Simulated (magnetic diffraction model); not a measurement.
## Solving a magnetic structure from powder neutron data: YbNbS₄

Space group I4_122 (no. 98), a = 8.9760 Å, c = 7.7480 Å.

```csv
site,atom,x,y,z
4a,Yb,0,1/2,1/4
4b,Nb,0,0,1/2
16g,S,0.5066,0.1881,0.4250
```

The compound is invented for this exercise: a known structure type with other elements, its cell scaled to their sizes and not relaxed.

Only Yb is taken to order (form factors of Yb3+); orders and moment sizes are assumed, and not adapted to the symmetry. Radiation: neutrons of λ = 2.0775 Å, 5° to 50°; isotropic B of 0.28 Å² (Yb), 0.29 Å² (Nb) and 0.57 Å² (S). The intensities are simulated: I ∝ L Σ (|F_N|² + |F_M⊥|²) for unpolarised neutrons, with F_M = 2.695 fm/μB × Σ f(s) S exp(2πi Q·r) exp(−B s²) at Q = H ± k (one set where k and −k are equivalent), only the part normal to Q counting and L = 1/(sin²θ cos θ). For collinear order S is the moment m, which repeats by lattice and centring translations R with the sign exp(−2πi k·R). Form factors are spin-only for 3d ions and dipole or tabulated for f ions, scattering lengths are Sears's of 1992, and absorption is left out. A label names one of the reflections at its angle. The strongest nuclear line in the range is 100, and lines under 0.2 are left out.

Above the ordering temperature:

```
2θ (°)    index      I
 20.40  (1 0 1)    9.4
 26.77  (2 0 0)  100.0
 36.62  (1 1 2)   71.5
 38.21  (2 2 0)   15.1
 41.49  (2 0 2)   12.1
 43.70  (3 0 1)   19.7
 49.48  (1 0 3)   13.4
```

Below it (cell unchanged):

```csv
2θ (°),I
20.40,40.8
26.77,111.4
33.89,17.1
36.62,92.0
38.21,20.5
41.49,12.1
43.70,24.3
49.48,19.3
```

**Question.** Find the propagation vector, then choose among these models:
A. collinear moments along [100], 3.9 μB on Yb; signs + at (0, 1/2, 1/4), + at (0, 0, 0)
B. collinear moments along [101], 3.9 μB on Yb; signs + at (0, 1/2, 1/4), + at (0, 0, 0)
C. collinear moments along [101], 3.9 μB on Yb; signs + at (0, 1/2, 1/4), − at (0, 0, 0)
D. collinear moments along [100], 3.9 μB on Yb; signs + at (0, 1/2, 1/4), − at (0, 0, 0)

No line moves, and magnetic intensity falls on nuclear lines such as the one at 20.40°, so the magnetic cell equals the chemical primitive cell: k = 0.

Magnetic intensity, observed (below minus above) and for each model:

| 2θ (°) | index | observed | A | B | C | D |
| --- | --- | --- | --- | --- | --- | --- |
| 18.84 | (1 1 0) | <0.2 | <0.2 | <0.2 | 33.6 | 23.6 |
| 20.40 | (1 0 1) | 31.5 | 31.5 | 25.4 | 25.4 | 31.5 |
| 26.77 | (2 0 0) | 11.4 | 11.4 | 16.3 | <0.2 | <0.2 |
| 31.11 | (0 0 2) | <0.2 | <0.2 | <0.2 | 4.8 | 8.3 |
| 36.62 | (1 1 2) | 20.4 | 20.4 | 14.5 | <0.2 | <0.2 |
| 38.21 | (2 2 0) | 5.4 | 5.4 | 7.7 | <0.2 | <0.2 |
| 41.49 | (2 0 2) | <0.2 | <0.2 | <0.2 | 11.5 | 14.2 |
| 42.93 | (3 1 0) | <0.2 | <0.2 | <0.2 | 12.0 | 8.4 |

Model A matches.

The structure used: k = (0 0 0), collinear moments along [100], 3.9 μB on Yb; signs + at (0, 1/2, 1/4), + at (0, 0, 0).

[Logs are printed without paths, hosts, clocks, repeated set-up lines and the standing remarks that a program may print on its own settings, such as how far it seeks lower states.]
